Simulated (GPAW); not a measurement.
# 1T-MnSSe monolayer: work function by functional and basis

Wanted: work functions and dipole of 1T-MnSSe monolayer, with the cost of each level.

Method: GPAW, PAW setups; layer in a repeated cell with vacuum, relaxation of atoms and in-plane cell, in the first sound run; inputs show where later runs differ, in GPAW 26.7.0.

## (1) The starting structure

The cell holds 3 atoms: 1 Se, 1 Mn and 1 S. Cell: a = 3.408 Å, b = 3.408 Å, c = 20.726 Å, α = 90.0°, β = 90.0°, γ = 120.0°. Vacuum lies along c.

As a file:

```
Se Mn S
1.0
     3.40793    0.00000    0.00000
    -1.70396    2.95135    0.00000
     0.00000    0.00000   20.72600
Se Mn S
1 1 1
Direct
  0.66667 0.33333 0.43424
  0.00000 0.00000 0.50636
  0.33333 0.66667 0.56576
```

## (2) Relaxation

The atoms are relaxed first, since the surface dipole, and with it the work function, follows the positions of the outer layers.

Contents of run.py:

```python
import json
import numpy as np
from ase import Atoms
from ase.filters import FrechetCellFilter
from ase.optimize import BFGS
from gpaw import GPAW, PW

slab = Atoms(
    ['Se', 'Mn', 'S'],
    positions=[
        [1.70396, 0.98378, 9.00000],
        [0.00000, 0.00000, 10.49483],
        [-0.00000, 1.96757, 11.72598]],
    cell=[[3.40793, 0.0, 0.0], [-1.70396, 2.95135, 0.0], [0.0, 0.0, 20.726]],
    pbc=[True, True, True],
    magmoms=[0.0, 4.0, 0.0])

slab.calc = GPAW(mode=PW(600), xc='PBE', kpts={'size': (9, 9, 1), 'gamma': True},
                 occupations={'name': 'fermi-dirac', 'width': 0.05}, nbands='160%',
                 convergence={'density': 1e-05}, maxiter=200,
                 symmetry={'tolerance': 1e-3}, txt='slab.txt')
result = {}
# The in-plane cell is free; stress needs a cell that repeats along all three vectors
path = []
opt = BFGS(FrechetCellFilter(slab, mask=[1, 1, 0, 0, 0, 1]), maxstep=0.2)
opt.attach(lambda: path.append((slab.get_potential_energy(), slab.positions.tolist(), slab.get_forces().tolist())))
result['relaxed'] = bool(opt.run(fmax=0.02, steps=45))
result['path'] = path
result['cell'] = slab.cell.tolist()
print('in-plane lattice', slab.cell.cellpar().round(4)[[0, 1, 5]])
energy = slab.get_potential_energy()
fermi = slab.calc.get_fermi_level()
v = slab.calc.get_electrostatic_potential().mean((0, 1)) - fermi
n = slab.calc.get_pseudo_density().mean((0, 1))
L = slab.cell[2, 2]
z = np.arange(len(v)) * L / len(v)
low, high = slab.positions[:, 2].min(), slab.positions[:, 2].max()
below, above = np.interp([low - 6.8, high + 6.8], z, v)
slopes = [np.interp(x, z, np.gradient(v, z)) for x in (low - 6.8, high + 6.8)]
eps = np.array([[slab.calc.get_eigenvalues(k, s) for k in range(len(slab.calc.get_ibz_k_points()))]
                for s in range(slab.calc.get_number_of_spins())]) - fermi
top, bottom = eps[eps < 0].max(), eps[eps > 0].min()
dipole = slab.get_dipole_moment()[2]
print(f'energy {energy:.4f} eV, Fermi level {fermi:.4f} eV, dipole {dipole:.5f} e A')
print(f'potential 6.8 A off the faces, from the Fermi level: lower {below:.4f} eV, upper {above:.4f} eV')
print(f'slope of the potential there: lower {slopes[0]:.5f}, upper {slopes[1]:.5f} eV/A')
print(f'nearest levels on the mesh: {top:.4f} and {bottom:.4f} eV')
print('magnetic moment', round(slab.get_magnetic_moment(), 3))
result.update(energy=energy, fermi=fermi, dipole=dipole, below=below, above=above, slopes=slopes, edges=[top, bottom],
              z=z.tolist(), v=v.tolist(), n=n.tolist(), positions=slab.positions.tolist(),
              forces=slab.get_forces(apply_constraint=False).tolist(), moments=slab.get_magnetic_moments().tolist())
json.dump(result, open('result.json', 'w'))
```

Launch:

```sh
OMP_NUM_THREADS=1 OPENBLAS_NUM_THREADS=1 python run.py
```

Log:

```text
Step          Energy          fmax
BFGS:    0      -18.834082        0.285693
BFGS:    1      -18.835916        0.222051
BFGS:    2      -18.838684        0.045571
BFGS:    3      -18.838734        0.035404
BFGS:    4      -18.838850        0.028652
BFGS:    5      -18.838870        0.027943
BFGS:    6      -18.838924        0.035290
BFGS:    7      -18.838977        0.037320
BFGS:    8      -18.839009        0.020137
BFGS:    9      -18.839016        0.004436
in-plane lattice [  3.4019   3.4019 120.    ]
energy -18.8347 eV, Fermi level -2.1282 eV, dipole -0.03660 e A
potential 6.8 A off the faces, from the Fermi level: lower 5.2480 eV, upper 5.3873 eV
slope of the potential there: lower -0.03199, upper -0.03198 eV/A
nearest levels on the mesh: -0.0693 and 0.0124 eV
magnetic moment 2.849
```

It took 6.8 min on 1 thread of Intel Xeon Platinum 8488C (Sapphire Rapids), shared host; peak memory 0.48 GiB.

This step gave:

- dipole along the normal: -0.03660 e·Å
- levels nearest the Fermi level on the mesh: -0.06935, 0.01237 eV from the Fermi level
- site moments: -0.04449, 2.798, -0.02305 μB
- sum of the site moments: 2.730 μB

Electrostatic potential energy of an electron (without an applied field's), less the Fermi level, planar mean against z:

```csv
z (Å),"electrostatic potential energy of an electron (without an applied field's), less the Fermi level, planar mean (eV)"
0.0,5.32
0.5,5.30
1.0,5.29
1.5,5.27
2.0,5.25
2.5,5.24
3.0,5.22
3.5,5.21
4.0,5.19
4.5,5.17
5.0,5.16
5.5,5.14
6.0,5.12
6.5,5.08
7.0,4.95
7.5,4.46
8.0,2.30
8.5,-6.24
9.0,-19.1
9.5,-7.44
10.0,-6.12
10.5,-11.2
11.0,-6.96
11.5,-12.5
12.0,-10.9
12.5,1.25
13.0,4.65
13.5,5.35
14.0,5.49
14.5,5.51
15.0,5.50
15.5,5.48
16.0,5.47
16.5,5.45
17.0,5.44
17.5,5.42
18.0,5.40
18.5,5.39
19.0,5.37
19.5,5.36
20.0,5.34
20.5,5.33
```

Pseudo valence density, planar mean against z:

```
z (Å)  pseudo valence density, planar mean (e/Å³)
  5.5                                      8.5e-5
  6.0                                      3.7e-4
  6.5                                     0.00158
  7.0                                     0.00701
  7.5                                      0.0316
  8.0                                       0.130
  8.5                                       0.341
  9.0                                       0.213
  9.5                                       0.433
 10.0                                       0.653
 10.5                                        1.79
 11.0                                       0.695
 11.5                                       0.446
 12.0                                       0.366
 12.5                                       0.204
 13.0                                      0.0509
 13.5                                      0.0104
 14.0                                     0.00215
 14.5                                      4.7e-4
 15.0                                      1.1e-4
```

Site moment by atom:

```csv
atom,site moment (μB)
Se1,-0.04
Mn2,2.80
S3,-0.02
```

The relaxation lowered the energy of the cell by 0.00519 eV (energies extrapolated to zero smearing; the optimiser's log prints free energies). The largest force left on a free atom is 0.0044 eV/Å.

## (3) The slab's potential

With the geometry fixed, the planar mean of the potential gives the vacuum level on each side.

This step: GPAW, PAW setups; slab in vacuum (GPAW 26.7.0).

The cell differs from the one that the last finished run ended in (c 20.726 → 20.770 Å).

Edit run.py of step 2 so:

```diff
@@ -3,4 +3,2 @@
 from ase import Atoms
-from ase.filters import FrechetCellFilter
-from ase.optimize import BFGS
 from gpaw import GPAW, PW
@@ -10,22 +8,15 @@
     positions=[
-        [1.70396, 0.98378, 9.00000],
-        [0.00000, 0.00000, 10.49483],
-        [-0.00000, 1.96757, 11.72598]],
-    cell=[[3.40793, 0.0, 0.0], [-1.70396, 2.95135, 0.0], [0.0, 0.0, 20.726]],
-    pbc=[True, True, True],
+        [1.70096, 0.98205, 9.00000],
+        [0.00000, -0.00000, 10.50464],
+        [0.00000, 1.96411, 11.77035]],
+    cell=[[3.40194, 0.0, 0.0], [-1.70096, 2.94616, 0.0], [0.0, 0.0, 20.7703]],
+    pbc=[True, True, False],
     magmoms=[0.0, 4.0, 0.0])
 
-slab.calc = GPAW(mode=PW(600), xc='PBE', kpts={'size': (9, 9, 1), 'gamma': True},
+slab.calc = GPAW(mode=PW(400), xc='PBE', kpts={'size': (9, 9, 1), 'gamma': True},
                  occupations={'name': 'fermi-dirac', 'width': 0.05}, nbands='160%',
                  convergence={'density': 1e-05}, maxiter=200,
+                 poissonsolver={'dipolelayer': 'xy'},
                  symmetry={'tolerance': 1e-3}, txt='slab.txt')
 result = {}
-# The in-plane cell is free; stress needs a cell that repeats along all three vectors
-path = []
-opt = BFGS(FrechetCellFilter(slab, mask=[1, 1, 0, 0, 0, 1]), maxstep=0.2)
-opt.attach(lambda: path.append((slab.get_potential_energy(), slab.positions.tolist(), slab.get_forces().tolist())))
-result['relaxed'] = bool(opt.run(fmax=0.02, steps=45))
-result['path'] = path
-result['cell'] = slab.cell.tolist()
-print('in-plane lattice', slab.cell.cellpar().round(4)[[0, 1, 5]])
 energy = slab.get_potential_energy()
```

Log:

```text
energy -18.8018 eV, Fermi level -2.1377 eV, dipole -0.02781 e A
potential 6.8 A off the faces, from the Fermi level: lower 5.0688 eV, upper 5.5739 eV
slope of the potential there: lower -0.00001, upper 0.00002 eV/A
nearest levels on the mesh: -0.0691 and 0.0120 eV
magnetic moment 2.849
```

The job ended after 32 s (1 thread; peak memory 0.24 GiB).

This step gave:

```
dipole along the normal                    : -0.02781 e·Å
levels nearest the Fermi level on the mesh : -0.06906, 0.01197 eV from the Fermi level
upper work function                        : 5.574 eV
lower work function                        : 5.069 eV
site moments                               : -0.04427, 2.797, -0.02316 μB
sum of the site moments                    : 2.729 μB
```

The electrostatic potential energy of an electron (without an applied field's), less the Fermi level, planar mean by z:

z (Å), electrostatic potential energy of an electron (without an applied field's), less the Fermi level, planar mean (eV) and a bar from the least value:
```
      0.0        5.3 ##############################
      0.5        5.1 #############################
      1.0        5.1 #############################
      1.5        5.1 #############################
      2.0        5.1 #############################
      2.5        5.1 #############################
      3.0        5.1 #############################
      3.5        5.1 #############################
      4.0        5.1 #############################
      4.5        5.1 #############################
      5.0        5.1 #############################
      5.5        5.1 #############################
      6.0        5.1 #############################
      6.5        5.0 #############################
      7.0        4.9 #############################
      7.5        4.5 #############################
      8.0        2.4 ##########################
      8.5       -5.8 ################
      9.0      -19.1 
      9.5       -7.9 ##############
     10.0       -6.0 ################
     10.5      -11.3 #########
     11.0       -7.1 ###############
     11.5      -12.1 #########
     12.0      -11.5 #########
     12.5        1.0 ########################
     13.0        4.6 #############################
     13.5        5.4 ##############################
     14.0        5.5 ##############################
     14.5        5.6 ##############################
     15.0        5.6 ##############################
     15.5        5.6 ##############################
     16.0        5.6 ##############################
     16.5        5.6 ##############################
     17.0        5.6 ##############################
     17.5        5.6 ##############################
     18.0        5.6 ##############################
     18.5        5.6 ##############################
     19.0        5.6 ##############################
     19.5        5.6 ##############################
     20.0        5.6 ##############################
     20.5        5.5 ##############################
```

Pseudo valence density, planar mean against z:

```csv
z (Å),"pseudo valence density, planar mean (e/Å³)"
5.5,8.6e-5
6.0,3.6e-4
6.5,0.00149
7.0,0.00680
7.5,0.0303
8.0,0.123
8.5,0.330
9.0,0.239
9.5,0.430
10.0,0.646
10.5,1.72
11.0,0.723
11.5,0.453
12.0,0.363
12.5,0.212
13.0,0.0531
13.5,0.0114
14.0,0.00235
14.5,4.8e-4
15.0,1.1e-4
```

The potential is flat to 2.3e-5 eV/Å where it is read, so the vacuum is wide enough.

## (4) Self-consistent run: xc = "LDA"

The same geometry under LDA, to see how far the functional moves the levels against the vacuum.

Edit run.py of step 3 so:

```diff
@@ -15,3 +15,3 @@
 
-slab.calc = GPAW(mode=PW(400), xc='PBE', kpts={'size': (9, 9, 1), 'gamma': True},
+slab.calc = GPAW(mode=PW(400), xc='LDA', kpts={'size': (9, 9, 1), 'gamma': True},
                  occupations={'name': 'fermi-dirac', 'width': 0.05}, nbands='160%',
```

Log:

```text
energy -20.7587 eV, Fermi level -2.5123 eV, dipole -0.02401 e A
potential 6.8 A off the faces, from the Fermi level: lower 5.4642 eV, upper 5.9007 eV
slope of the potential there: lower -0.00001, upper 0.00002 eV/A
nearest levels on the mesh: -0.0155 and 0.0093 eV
magnetic moment 2.797
```

Run time: 28 s. Hardware: 1 thread; peak memory 0.23 GiB.

This step gave:

| Quantity | Value |
| --- | --- |
| dipole along the normal | -0.02401 e·Å |
| levels nearest the Fermi level on the mesh | -0.01553, 0.009306 eV from the Fermi level |
| upper work function | 5.901 eV |
| lower work function | 5.464 eV |
| site moments | -0.03709, 2.710, -0.01662 μB |
| sum of the site moments | 2.656 μB |

Table of electrostatic potential energy of an electron (without an applied field's), less the Fermi level, planar mean by z:

| z (Å) | electrostatic potential energy of an electron (without an applied field's), less the Fermi level, planar mean (eV) |
| --- | --- |
| 0.0 | 5.68 |
| 0.5 | 5.46 |
| 1.0 | 5.46 |
| 1.5 | 5.46 |
| 2.0 | 5.46 |
| 2.5 | 5.46 |
| 3.0 | 5.46 |
| 3.5 | 5.46 |
| 4.0 | 5.46 |
| 4.5 | 5.46 |
| 5.0 | 5.46 |
| 5.5 | 5.46 |
| 6.0 | 5.46 |
| 6.5 | 5.43 |
| 7.0 | 5.33 |
| 7.5 | 4.86 |
| 8.0 | 2.83 |
| 8.5 | -5.36 |
| 9.0 | -18.7 |
| 9.5 | -7.40 |
| 10.0 | -5.45 |
| 10.5 | -10.8 |
| 11.0 | -6.62 |
| 11.5 | -11.7 |
| 12.0 | -11.2 |
| 12.5 | 1.28 |
| 13.0 | 4.92 |
| 13.5 | 5.70 |
| 14.0 | 5.86 |
| 14.5 | 5.89 |
| 15.0 | 5.90 |
| 15.5 | 5.90 |
| 16.0 | 5.90 |
| 16.5 | 5.90 |
| 17.0 | 5.90 |
| 17.5 | 5.90 |
| 18.0 | 5.90 |
| 18.5 | 5.90 |
| 19.0 | 5.90 |
| 19.5 | 5.90 |
| 20.0 | 5.90 |
| 20.5 | 5.84 |

Table of pseudo valence density, planar mean by z:

```
z (Å)  pseudo valence density, planar mean (e/Å³)
    5                                      1.7e-5
    6                                      3.5e-4
    7                                     0.00691
    8                                       0.122
    9                                       0.238
   10                                       0.647
   11                                       0.724
   12                                       0.362
   13                                      0.0535
   14                                     0.00239
   15                                      1.1e-4
```

Site moment by atom:

| atom | site moment (μB) |
| --- | --- |
| Se1 | -0.04 |
| Mn2 | 2.71 |
| S3 | -0.02 |

Force by atom:

```csv
atom,x (eV/Å),y (eV/Å),z (eV/Å),size
Se1,0.000,0.000,0.632,0.632
Mn2,0.000,0.000,0.087,0.087
S3,0.000,0.000,-0.719,0.719
```

The upper face's work function is 5.901 eV, against 5.574 eV in the first plane-wave PBE run at this geometry.

## (5) Self-consistent run: xc = "vdW-DF2"

The same geometry under vdW-DF2, to see how far the functional moves the levels against the vacuum (the van der Waals functionals take revPBE setups).

Edit run.py of step 4 so:

```diff
@@ -15,3 +15,3 @@
 
-slab.calc = GPAW(mode=PW(400), xc='LDA', kpts={'size': (9, 9, 1), 'gamma': True},
+slab.calc = GPAW(mode=PW(400), xc='vdW-DF2', kpts={'size': (9, 9, 1), 'gamma': True},
                  occupations={'name': 'fermi-dirac', 'width': 0.05}, nbands='160%',
```

Log:

```text
energy -159.1849 eV, Fermi level -2.4857 eV, dipole -0.02892 e A
potential 6.8 A off the faces, from the Fermi level: lower 5.5013 eV, upper 6.0264 eV
slope of the potential there: lower -0.00002, upper 0.00003 eV/A
nearest levels on the mesh: -0.0559 and 0.0226 eV
magnetic moment 2.825
```

It took 41 s on 1 thread; peak memory 0.38 GiB.

Numbers from this step:

| Quantity | Value |
| --- | --- |
| dipole along the normal | -0.02892 e·Å |
| levels nearest the Fermi level on the mesh | -0.05591, 0.02259 eV from the Fermi level |
| upper work function | 6.026 eV |
| lower work function | 5.501 eV |
| site moments | -0.01856, 2.691, 0.002083 μB |
| sum of the site moments | 2.674 μB |

Electrostatic potential energy of an electron (without an applied field's), less the Fermi level, planar mean against z:

```
z (Å)  electrostatic potential energy of an electron (without an applied field's), less the Fermi level, planar mean (eV)
    0                                                                                                                5.76
    1                                                                                                                5.50
    2                                                                                                                5.50
    3                                                                                                                5.50
    4                                                                                                                5.50
    5                                                                                                                5.50
    6                                                                                                                5.49
    7                                                                                                                5.33
    8                                                                                                                2.66
    9                                                                                                               -19.1
   10                                                                                                               -6.02
   11                                                                                                               -7.03
   12                                                                                                               -11.4
   13                                                                                                                4.95
   14                                                                                                                5.97
   15                                                                                                                6.02
   16                                                                                                                6.03
   17                                                                                                                6.03
   18                                                                                                                6.03
   19                                                                                                                6.03
   20                                                                                                                6.03
```

The upper face's work function is 6.026 eV, against 5.574 eV in the first plane-wave PBE run at this geometry.

## (6) Self-consistent run: xc = "revPBE"

The same geometry under revPBE, to see how far the functional moves the levels against the vacuum.

Edit run.py of step 5 so:

```diff
@@ -15,3 +15,3 @@
 
-slab.calc = GPAW(mode=PW(400), xc='vdW-DF2', kpts={'size': (9, 9, 1), 'gamma': True},
+slab.calc = GPAW(mode=PW(400), xc='revPBE', kpts={'size': (9, 9, 1), 'gamma': True},
                  occupations={'name': 'fermi-dirac', 'width': 0.05}, nbands='160%',
```

Log:

```text
energy -17.9233 eV, Fermi level -2.0250 eV, dipole -0.02851 e A
potential 6.8 A off the faces, from the Fermi level: lower 4.9441 eV, upper 5.4618 eV
slope of the potential there: lower -0.00001, upper 0.00002 eV/A
nearest levels on the mesh: -0.0526 and 0.0106 eV
magnetic moment 2.872
```

The job ended after 31 s (1 thread; peak memory 0.24 GiB).

Numbers from this step:

* dipole along the normal: -0.02851 e·Å
* levels nearest the Fermi level on the mesh: -0.05255, 0.01056 eV from the Fermi level
* upper work function: 5.462 eV
* lower work function: 4.944 eV
* site moments: -0.04859, 2.833, -0.02591 μB
* sum of the site moments: 2.759 μB

The upper face's work function is 5.462 eV, against 5.574 eV in the first plane-wave PBE run at this geometry.

[end of part 1 of 2]

[Logs are printed without paths, hosts, clocks, repeated set-up lines and the standing remarks that a program may print on its own settings, such as how far it seeks lower states.]

[Hosts, paths, dates, database ids (printed as entryN), source tags and the programs' standing remarks are cut or masked in the printed files.]
